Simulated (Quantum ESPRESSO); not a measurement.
# 1T-ZrSSe, 1 layer: a series in biaxial strain, part 6 of 8

Wanted: a table for 1T-ZrSSe, 1 layer against biaxial strain, and what can be fitted to it.

Quantum ESPRESSO 7.5; plane-wave DFT, PBE, GBRV ultrasoft pseudopotentials.

So far. Step 8 (Band structure, -4 %): An edge by band count lies at the Fermi level or within reach of the smearing, so that band is partly filled. Step 8 (Band structure, -4 %): Along this path the valence top lies at Γ and the conduction bottom at M.

### 9. Relaxation with pw.x, -3 %

Level of this step: plane-wave DFT, PBE, GBRV ultrasoft pseudopotentials (Quantum ESPRESSO 7.5).

m1.relax.in

```
&control
  prefix = 'm1.relax'
  outdir = './out'
  pseudo_dir = './pseudo'
  nstep = 40
  forc_conv_thr = 0.0003
  calculation = 'relax'
  tstress = .true.
/
&system
  ibrav = 0
  nat = 3
  ntyp = 3
  ecutwfc = 50
  ecutrho = 250
  occupations = 'smearing'
  smearing = 'fd'
  degauss = 0.002
/
&electrons
  conv_thr = 1e-09
  mixing_beta = 0.4
  electron_maxstep = 120
  mixing_mode = 'plain'
/
&ions
/
ATOMIC_SPECIES
  Se  78.9710  se_pbe_v1.uspp.F.UPF
  Zr  91.2240  zr_pbe_v1.uspp.F.UPF
  S   32.0600  s_pbe_v1.4.uspp.F.UPF
CELL_PARAMETERS angstrom
  3.62786391524000 0.00000000000000 0.00000000000000
  -1.81393195762000 3.14182231275000 0.00000000000000
  0.00000000000000 0.00000000000000 18.30225778000000
ATOMIC_POSITIONS crystal
  Se  0.666666666700 0.333333333300 0.417251710600
  Zr  0.000000000000 0.000000000000 0.506841822500
  S   0.333333333300 0.666666666700 0.582657100300
K_POINTS automatic
  12 12 1 0 0 0
```

Launch:

```
> OMP_NUM_THREADS=1 mpirun -n 4 pw.x -nk 4 -in m1.relax.in > m1.relax.out
```

Output:

```text
[banner, memory and clock lines left out]
Program PWSCF v.7.5 starts
[...]
Message from routine setup:
[...]
number of electrons       =        24.00
     number of Kohn-Sham states=           16
     kinetic-energy cutoff     =      50.0000  Ry
     charge density cutoff     =     250.0000  Ry
[...]
number of k points=    19  Fermi-Dirac smearing, width (Ry)=  0.0020
[...]
Dense  grid:    93919 G-vectors     FFT dimensions: (  36,  36, 180)
[...]
negative rho (up, down):  6.024E-02 0.000E+00
     Starting wfcs are   21 randomized atomic wfcs
[...]
negative rho (up, down):  6.128E-02 0.000E+00
[...]
estimated scf accuracy    <       0.14555976 Ry
[...]
negative rho (up, down):  6.210E-02 0.000E+00
[...]
estimated scf accuracy    <       0.01988839 Ry
[...]
negative rho (up, down):  6.249E-02 0.000E+00
[...]
estimated scf accuracy    <       0.01019441 Ry
[...]
negative rho (up, down):  6.272E-02 0.000E+00
[...]
estimated scf accuracy    <       0.00208849 Ry
[...]
negative rho (up, down):  6.310E-02 0.000E+00
[...]
estimated scf accuracy    <       0.00147142 Ry
[...]
negative rho (up, down):  6.310E-02 0.000E+00
[...]
estimated scf accuracy    <       0.00008070 Ry
[...]
negative rho (up, down):  6.309E-02 0.000E+00
[...]
estimated scf accuracy    <       0.00000912 Ry
[...]
negative rho (up, down):  6.308E-02 0.000E+00
[...]
estimated scf accuracy    <       0.00000405 Ry
[...]
negative rho (up, down):  6.308E-02 0.000E+00
[...]
estimated scf accuracy    <       0.00000013 Ry
[...]
negative rho (up, down):  6.308E-02 0.000E+00
[...]
estimated scf accuracy    <       0.00000004 Ry
[...]
negative rho (up, down):  6.308E-02 0.000E+00
[...]
estimated scf accuracy    <          4.5E-09 Ry
[...]
negative rho (up, down):  6.308E-02 0.000E+00
[...]
the Fermi energy is    -0.8774 ev
!    total energy              =    -167.16906218 Ry
     estimated scf accuracy    <          6.9E-10 Ry
     smearing contrib. (-TS)   =      -0.00000022 Ry
     internal energy E=F+TS    =    -167.16906197 Ry
[...]
one-electron contribution =    -632.76407688 Ry
     hartree contribution      =     317.21682410 Ry
     xc contribution           =     -56.04189917 Ry
     ewald contribution        =     204.42008999 Ry
     convergence has been achieved in  12 iterations
     negative rho (up, down):  6.308E-02 0.000E+00
[...]
Total force =     0.032593     Total SCF correction =     0.000076
[...]
negative rho (up, down):  6.308E-02 0.000E+00
[...]
negative rho (up, down):  6.303E-02 0.000E+00
[...]
negative rho (up, down):  6.303E-02 0.000E+00
[...]
estimated scf accuracy    <       0.00011345 Ry
[...]
negative rho (up, down):  6.303E-02 0.000E+00
[...]
estimated scf accuracy    <       0.00008561 Ry
[...]
negative rho (up, down):  6.303E-02 0.000E+00
[...]
estimated scf accuracy    <       0.00000196 Ry
[...]
negative rho (up, down):  6.303E-02 0.000E+00
[...]
estimated scf accuracy    <       0.00000216 Ry
[...]
negative rho (up, down):  6.303E-02 0.000E+00
[...]
estimated scf accuracy    <       0.00000034 Ry
[...]
negative rho (up, down):  6.303E-02 0.000E+00
[...]
estimated scf accuracy    <       0.00000006 Ry
[...]
negative rho (up, down):  6.302E-02 0.000E+00
[...]
estimated scf accuracy    <          3.3E-09 Ry
[...]
negative rho (up, down):  6.302E-02 0.000E+00
[...]
the Fermi energy is    -0.8863 ev
!    total energy              =    -167.16999424 Ry
     estimated scf accuracy    <          5.8E-10 Ry
     smearing contrib. (-TS)   =      -0.00000038 Ry
     internal energy E=F+TS    =    -167.16999386 Ry
[...]
one-electron contribution =    -630.66348694 Ry
     hartree contribution      =     316.16113707 Ry
     xc contribution           =     -56.02746301 Ry
     ewald contribution        =     203.35981901 Ry
     convergence has been achieved in   8 iterations
     negative rho (up, down):  6.302E-02 0.000E+00
[...]
Total force =     0.024627     Total SCF correction =     0.000066
[...]
negative rho (up, down):  6.302E-02 0.000E+00
[...]
negative rho (up, down):  6.300E-02 0.000E+00
[...]
negative rho (up, down):  6.300E-02 0.000E+00
[...]
estimated scf accuracy    <       0.00013587 Ry
[...]
negative rho (up, down):  6.300E-02 0.000E+00
[...]
estimated scf accuracy    <       0.00010787 Ry
[...]
negative rho (up, down):  6.300E-02 0.000E+00
[...]
estimated scf accuracy    <       0.00000242 Ry
[...]
negative rho (up, down):  6.299E-02 0.000E+00
[...]
estimated scf accuracy    <       0.00000318 Ry
[...]
negative rho (up, down):  6.299E-02 0.000E+00
[...]
estimated scf accuracy    <       0.00000106 Ry
[...]
negative rho (up, down):  6.299E-02 0.000E+00
[...]
estimated scf accuracy    <       0.00000006 Ry
[...]
negative rho (up, down):  6.299E-02 0.000E+00
[...]
estimated scf accuracy    <          2.4E-09 Ry
[...]
negative rho (up, down):  6.299E-02 0.000E+00
[...]
estimated scf accuracy    <          4.8E-10 Ry
[...]
negative rho (up, down):  6.299E-02 0.000E+00
[...]
the Fermi energy is    -0.8947 ev
!    total energy              =    -167.17072882 Ry
     estimated scf accuracy    <          6.9E-11 Ry
     smearing contrib. (-TS)   =      -0.00000072 Ry
     internal energy E=F+TS    =    -167.17072810 Ry
[...]
one-electron contribution =    -628.31912792 Ry
     hartree contribution      =     314.98369041 Ry
     xc contribution           =     -56.01146543 Ry
     ewald contribution        =     202.17617483 Ry
     convergence has been achieved in   9 iterations
     negative rho (up, down):  6.299E-02 0.000E+00
[...]
Total force =     0.015889     Total SCF correction =     0.000025
[...]
negative rho (up, down):  6.299E-02 0.000E+00
[...]
negative rho (up, down):  6.297E-02 0.000E+00
[...]
negative rho (up, down):  6.297E-02 0.000E+00
[...]
estimated scf accuracy    <       0.00031772 Ry
[...]
negative rho (up, down):  6.296E-02 0.000E+00
[...]
estimated scf accuracy    <       0.00027897 Ry
[...]
negative rho (up, down):  6.296E-02 0.000E+00
[...]
estimated scf accuracy    <       0.00000704 Ry
[...]
negative rho (up, down):  6.295E-02 0.000E+00
[...]
estimated scf accuracy    <       0.00001145 Ry
[...]
negative rho (up, down):  6.295E-02 0.000E+00
[...]
estimated scf accuracy    <       0.00000320 Ry
[...]
negative rho (up, down):  6.295E-02 0.000E+00
[...]
estimated scf accuracy    <       0.00000013 Ry
[...]
negative rho (up, down):  6.295E-02 0.000E+00
[...]
estimated scf accuracy    <       0.00000001 Ry
[...]
negative rho (up, down):  6.295E-02 0.000E+00
[...]
estimated scf accuracy    <          3.1E-09 Ry
[...]
negative rho (up, down):  6.295E-02 0.000E+00
[...]
the Fermi energy is    -0.9049 ev
!    total energy              =    -167.17124428 Ry
     estimated scf accuracy    <          6.8E-11 Ry
     smearing contrib. (-TS)   =      -0.00000188 Ry
     internal energy E=F+TS    =    -167.17124240 Ry
[...]
one-electron contribution =    -624.75909728 Ry
     hartree contribution      =     313.19587734 Ry
     xc contribution           =     -55.98740695 Ry
     ewald contribution        =     200.37938449 Ry
     convergence has been achieved in   9 iterations
     negative rho (up, down):  6.295E-02 0.000E+00
[...]
Total force =     0.002972     Total SCF correction =     0.000016
[...]
negative rho (up, down):  6.295E-02 0.000E+00
[...]
negative rho (up, down):  6.296E-02 0.000E+00
[...]
negative rho (up, down):  6.296E-02 0.000E+00
[...]
estimated scf accuracy    <       0.00001522 Ry
[...]
negative rho (up, down):  6.295E-02 0.000E+00
[...]
estimated scf accuracy    <       0.00001398 Ry
[...]
negative rho (up, down):  6.295E-02 0.000E+00
[...]
estimated scf accuracy    <       0.00000055 Ry
[...]
negative rho (up, down):  6.295E-02 0.000E+00
[...]
estimated scf accuracy    <       0.00000039 Ry
[...]
negative rho (up, down):  6.295E-02 0.000E+00
[...]
estimated scf accuracy    <       0.00000008 Ry
[...]
negative rho (up, down):  6.295E-02 0.000E+00
[...]
estimated scf accuracy    <          4.1E-09 Ry
[...]
negative rho (up, down):  6.295E-02 0.000E+00
[...]
estimated scf accuracy    <          3.0E-10 Ry
[...]
negative rho (up, down):  6.295E-02 0.000E+00
[...]
the Fermi energy is    -0.9062 ev
!    total energy              =    -167.17126281 Ry
     estimated scf accuracy    <          3.9E-11 Ry
     smearing contrib. (-TS)   =      -0.00000235 Ry
     internal energy E=F+TS    =    -167.17126046 Ry
[...]
one-electron contribution =    -623.95758931 Ry
     hartree contribution      =     312.79345837 Ry
     xc contribution           =     -55.98202694 Ry
     ewald contribution        =     199.97489742 Ry
     convergence has been achieved in   8 iterations
     negative rho (up, down):  6.295E-02 0.000E+00
[...]
Total force =     0.000378     Total SCF correction =     0.000016
[...]
negative rho (up, down):  6.295E-02 0.000E+00
[...]
negative rho (up, down):  6.296E-02 0.000E+00
[...]
negative rho (up, down):  6.296E-02 0.000E+00
[...]
estimated scf accuracy    <       0.00000004 Ry
[...]
negative rho (up, down):  6.296E-02 0.000E+00
[...]
estimated scf accuracy    <       0.00000014 Ry
[...]
negative rho (up, down):  6.296E-02 0.000E+00
[...]
estimated scf accuracy    <          1.5E-09 Ry
[...]
negative rho (up, down):  6.296E-02 0.000E+00
[...]
estimated scf accuracy    <          1.7E-09 Ry
[...]
negative rho (up, down):  6.296E-02 0.000E+00
[...]
estimated scf accuracy    <          5.0E-10 Ry
[...]
negative rho (up, down):  6.296E-02 0.000E+00
[...]
estimated scf accuracy    <          2.3E-10 Ry
[...]
negative rho (up, down):  6.296E-02 0.000E+00
[...]
the Fermi energy is    -0.9059 ev
!    total energy              =    -167.17126292 Ry
     estimated scf accuracy    <          7.2E-13 Ry
     smearing contrib. (-TS)   =      -0.00000237 Ry
     internal energy E=F+TS    =    -167.17126055 Ry
[...]
one-electron contribution =    -623.94001504 Ry
     hartree contribution      =     312.78474114 Ry
     xc contribution           =     -55.98190801 Ry
     ewald contribution        =     199.96592136 Ry
     convergence has been achieved in   7 iterations
     negative rho (up, down):  6.296E-02 0.000E+00
[...]
Total force =     0.000185     Total SCF correction =     0.000003
[...]
negative rho (up, down):  6.296E-02 0.000E+00
[...]
```

Run time: 1.9 min. Hardware: 4 MPI ranks of Arm Neoverse V1, shared host; peak memory 0.69 GiB.

The steps of the relaxation:

| step | energy less that of the first step (eV) | largest force (eV/Å) |
| --- | --- | --- |
| 1 | 0.0000 | 0.6211 |
| 2 | -0.0127 | 0.4637 |
| 3 | -0.0227 | 0.2946 |
| 4 | -0.0297 | 0.0585 |
| 5 | -0.0299 | 0.0078 |
| 6 | -0.0299 | 0.0039 |

The atoms that moved most (Å):

| atom | dx | dy | dz | length |
| --- | --- | --- | --- | --- |
| S3 | 0.000 | 0.000 | 0.053 | 0.053 |
| Se1 | 0.000 | 0.000 | -0.049 | 0.049 |

The relaxed structure:

```cif
data_structure
_symmetry_space_group_name_H-M 'P 1'
_symmetry_Int_Tables_number 1
_cell_length_a 3.6279
_cell_length_b 3.6279
_cell_length_c 18.3023
_cell_angle_alpha 90.000
_cell_angle_beta 90.000
_cell_angle_gamma 120.000
_cell_volume 208.61
loop_
_atom_site_label
_atom_site_type_symbol
_atom_site_fract_x
_atom_site_fract_y
_atom_site_fract_z
_atom_site_occupancy
Se1 Se 0.66667 0.33333 0.41455 1
Zr2 Zr 0.00000 0.00000 0.50667 1
S3 S 0.33333 0.66667 0.58553 1
```

The relaxation lowers the energy by 10 meV an atom.

Numbers from this step:

```
free energy  : -2274.4809 eV
Fermi energy : -0.9059 eV
```

### 10. Ground state, -3 %

m1.scf.in

```
&control
  prefix = 'm1.scf'
  outdir = './out'
  pseudo_dir = './pseudo'
  calculation = 'scf'
  tprnfor = .true.
  tefield = .true.
  dipfield = .true.
/
&system
  ibrav = 0
  nat = 3
  ntyp = 3
  ecutwfc = 40
  ecutrho = 200
  occupations = 'smearing'
  smearing = 'fd'
  degauss = 0.002
  edir = 3
  emaxpos = 0.97
  eopreg = 0.04
  eamp = 0.0
  nbnd = 16
/
&electrons
  conv_thr = 1e-09
  mixing_beta = 0.4
  electron_maxstep = 120
  mixing_mode = 'plain'
/
ATOMIC_SPECIES
  Se  78.9710  se_pbe_v1.uspp.F.UPF
  Zr  91.2240  zr_pbe_v1.uspp.F.UPF
  S   32.0600  s_pbe_v1.4.uspp.F.UPF
CELL_PARAMETERS angstrom
  3.62786391524000 0.00000000000000 0.00000000000000
  -1.81393195762000 3.14182231275000 0.00000000000000
  0.00000000000000 0.00000000000000 18.30225778000000
ATOMIC_POSITIONS crystal
  Se  0.666666666700 0.333333333300 0.414552580000
  Zr  0.000000000000 0.000000000000 0.506670239400
  S   0.333333333300 0.666666666700 0.585527814000
K_POINTS automatic
  12 12 1 0 0 0
```

Launch:

```
> OMP_NUM_THREADS=1 mpirun -n 4 pw.x -nk 4 -in m1.scf.in > m1.scf.out
```

Output:

```text
[banner, memory and clock lines left out]
Program PWSCF v.7.5 starts
[...]
number of electrons       =        24.00
     number of Kohn-Sham states=           16
     kinetic-energy cutoff     =      40.0000  Ry
     charge density cutoff     =     200.0000  Ry
[...]
number of k points=    74  Fermi-Dirac smearing, width (Ry)=  0.0020
[...]
Dense  grid:    67367 G-vectors     FFT dimensions: (  32,  32, 160)
[...]
negative rho (up, down):  6.108E-02 0.000E+00
[...]
Starting wfcs are   21 randomized atomic wfcs
[...]
negative rho (up, down):  6.184E-02 0.000E+00
[...]
estimated scf accuracy    <       0.14696843 Ry
[...]
negative rho (up, down):  6.245E-02 0.000E+00
[...]
estimated scf accuracy    <       0.02931016 Ry
[...]
negative rho (up, down):  6.278E-02 0.000E+00
[...]
estimated scf accuracy    <       0.02953111 Ry
[...]
negative rho (up, down):  6.295E-02 0.000E+00
[...]
estimated scf accuracy    <       0.01510955 Ry
[...]
negative rho (up, down):  6.340E-02 0.000E+00
[...]
estimated scf accuracy    <       0.00093442 Ry
[...]
negative rho (up, down):  6.341E-02 0.000E+00
[...]
estimated scf accuracy    <       0.00012772 Ry
[...]
negative rho (up, down):  6.339E-02 0.000E+00
[...]
estimated scf accuracy    <       0.00000820 Ry
[...]
negative rho (up, down):  6.339E-02 0.000E+00
[...]
estimated scf accuracy    <       0.00000571 Ry
[...]
negative rho (up, down):  6.339E-02 0.000E+00
[...]
estimated scf accuracy    <       0.00000008 Ry
[...]
negative rho (up, down):  6.339E-02 0.000E+00
[...]
estimated scf accuracy    <       0.00000004 Ry
[...]
negative rho (up, down):  6.339E-02 0.000E+00
[...]
estimated scf accuracy    <          2.9E-09 Ry
[...]
negative rho (up, down):  6.339E-02 0.000E+00
[...]
Total length         33.2028 bohr
[...]
estimated scf accuracy    <          1.1E-09 Ry
[...]
negative rho (up, down):  6.339E-02 0.000E+00
[...]
Computed dipole along edir(3) :
        Dipole               -0.0019 Ry au,         -0.0049 Debye
        Dipole field         -0.0000 Ry au,
        Potential amp.        0.0011 Ry
        Total length         33.2028 bohr
[...]
the Fermi energy is    -0.9057 ev
!    total energy              =    -167.17115190 Ry
     estimated scf accuracy    <          1.1E-10 Ry
     smearing contrib. (-TS)   =      -0.00000237 Ry
     internal energy E=F+TS    =    -167.17114952 Ry
[...]
one-electron contribution =    -623.93924157 Ry
     hartree contribution      =     312.78426300 Ry
     xc contribution           =     -55.98209233 Ry
     ewald contribution        =     199.96592135 Ry
     electric field correction =       0.00000003 Ry
     convergence has been achieved in  13 iterations
     negative rho (up, down):  6.339E-02 0.000E+00
[...]
Total force =     0.000254     Total SCF correction =     0.000030
[...]
```

Run time: 54 s. Hardware: 4 MPI ranks; peak memory 0.51 GiB; 3.6 min of CPU time.

Numbers from this step:

| Item | Value |
| --- | --- |
| free energy | -2274.4794 eV |
| Fermi energy | -0.9057 eV |
| dipole along the normal | -0.001020 e·Å |
| valence top, on the run's zero | -1.065 eV |
| conduction bottom, on the run's zero | -0.7296 eV |
| gap by band count | 0.3350 eV |

### 11. Self-consistent run, -3 %

Level of this step: plane-wave DFT, PBE, PseudoDojo fully relativistic norm-conserving pseudopotentials (Quantum ESPRESSO 7.5).

m1.soc.in

```
&control
  prefix = 'm1.soc'
  outdir = './out'
  pseudo_dir = './pseudo'
  calculation = 'scf'
  tprnfor = .true.
/
&system
  ibrav = 0
  nat = 3
  ntyp = 3
  ecutwfc = 78
  ecutrho = 312
  occupations = 'smearing'
  smearing = 'fd'
  degauss = 0.002
  noncolin = .true.
  lspinorb = .true.
  nbnd = 40
/
&electrons
  conv_thr = 1e-07
  mixing_beta = 0.4
  electron_maxstep = 120
  mixing_mode = 'plain'
/
ATOMIC_SPECIES
  Se  78.9710  Se.dojo-fr-pbe-0.4-standard.upf
  Zr  91.2240  Zr.dojo-fr-pbe-0.4-standard.upf
  S   32.0600  S.dojo-fr-pbe-0.4-standard.upf
CELL_PARAMETERS angstrom
  3.62786391524000 0.00000000000000 0.00000000000000
  -1.81393195762000 3.14182231275000 0.00000000000000
  0.00000000000000 0.00000000000000 18.30225778000000
ATOMIC_POSITIONS crystal
  Se  0.666666666700 0.333333333300 0.414552580000
  Zr  0.000000000000 0.000000000000 0.506670239400
  S   0.333333333300 0.666666666700 0.585527814000
K_POINTS automatic
  6 6 1 0 0 0
```

Launch:

```
> OMP_NUM_THREADS=1 mpirun -n 4 pw.x -nk 2 -in m1.soc.in > m1.soc.out
```

Output:

```text
[banner, memory and clock lines left out]
Program PWSCF v.7.5 starts
[...]
Message from routine setup:
[...]
number of electrons       =        34.00
     number of Kohn-Sham states=           40
     kinetic-energy cutoff     =      78.0000  Ry
     charge density cutoff     =     312.0000  Ry
[...]
number of k points=     7  Fermi-Dirac smearing, width (Ry)=  0.0020
[...]
Dense  grid:   130953 G-vectors     FFT dimensions: (  40,  40, 200)
[...]
negative rho (up, down):  1.435E-05 0.000E+00
     Starting wfcs are   46 randomized atomic wfcs
[...]
negative rho (up, down):  5.469E-06 0.000E+00
[...]
estimated scf accuracy    <       0.14905898 Ry
[...]
negative rho (up, down):  2.037E-06 0.000E+00
[...]
estimated scf accuracy    <       0.02490036 Ry
[...]
negative rho (up, down):  8.098E-07 0.000E+00
[...]
estimated scf accuracy    <       0.00774308 Ry
[...]
negative rho (up, down):  2.728E-07 0.000E+00
[...]
estimated scf accuracy    <       0.00151969 Ry
[...]
estimated scf accuracy    <       0.00222987 Ry
[...]
estimated scf accuracy    <       0.00013103 Ry
[...]
estimated scf accuracy    <       0.00001839 Ry
[...]
estimated scf accuracy    <       0.00000785 Ry
[...]
the Fermi energy is    -0.5184 ev
!    total energy              =    -366.05628737 Ry
     estimated scf accuracy    <       0.00000005 Ry
     smearing contrib. (-TS)   =      -0.00004373 Ry
     internal energy E=F+TS    =    -366.05624364 Ry
[...]
one-electron contribution =   -1336.55218274 Ry
     hartree contribution      =     665.88576817 Ry
     xc contribution           =     -74.84812141 Ry
     ewald contribution        =     379.45829233 Ry
     convergence has been achieved in   9 iterations
[...]
Total force =     0.001431     Total SCF correction =     0.000710
[...]
```

The job ended after 52 s (4 MPI ranks; peak memory 0.94 GiB; 3.5 min of CPU time).

Read from the output:

* free energy: -4980.4495 eV
* energy at zero smearing: -4980.4492 eV
* Fermi energy: -0.5184 eV
* valence top, on the run's zero: -0.6037 eV
* conduction bottom, on the run's zero: -0.4025 eV
* gap by band count: 0.2013 eV

[end of part 6 of 8]

[Logs are printed without paths, hosts, clocks, repeated set-up lines and the standing remarks that a program may print on its own settings, such as how far it seeks lower states.]

[Hosts, paths, dates, database ids (printed as entryN), source tags and the programs' standing remarks are cut or masked in the printed files.]

[Maps of the electrostatic potential energy from the unnamed code leave out the sawtooth potential of an applied field or a dipole correction, so their vacuum need not be flat; planar profiles and work functions include it.]
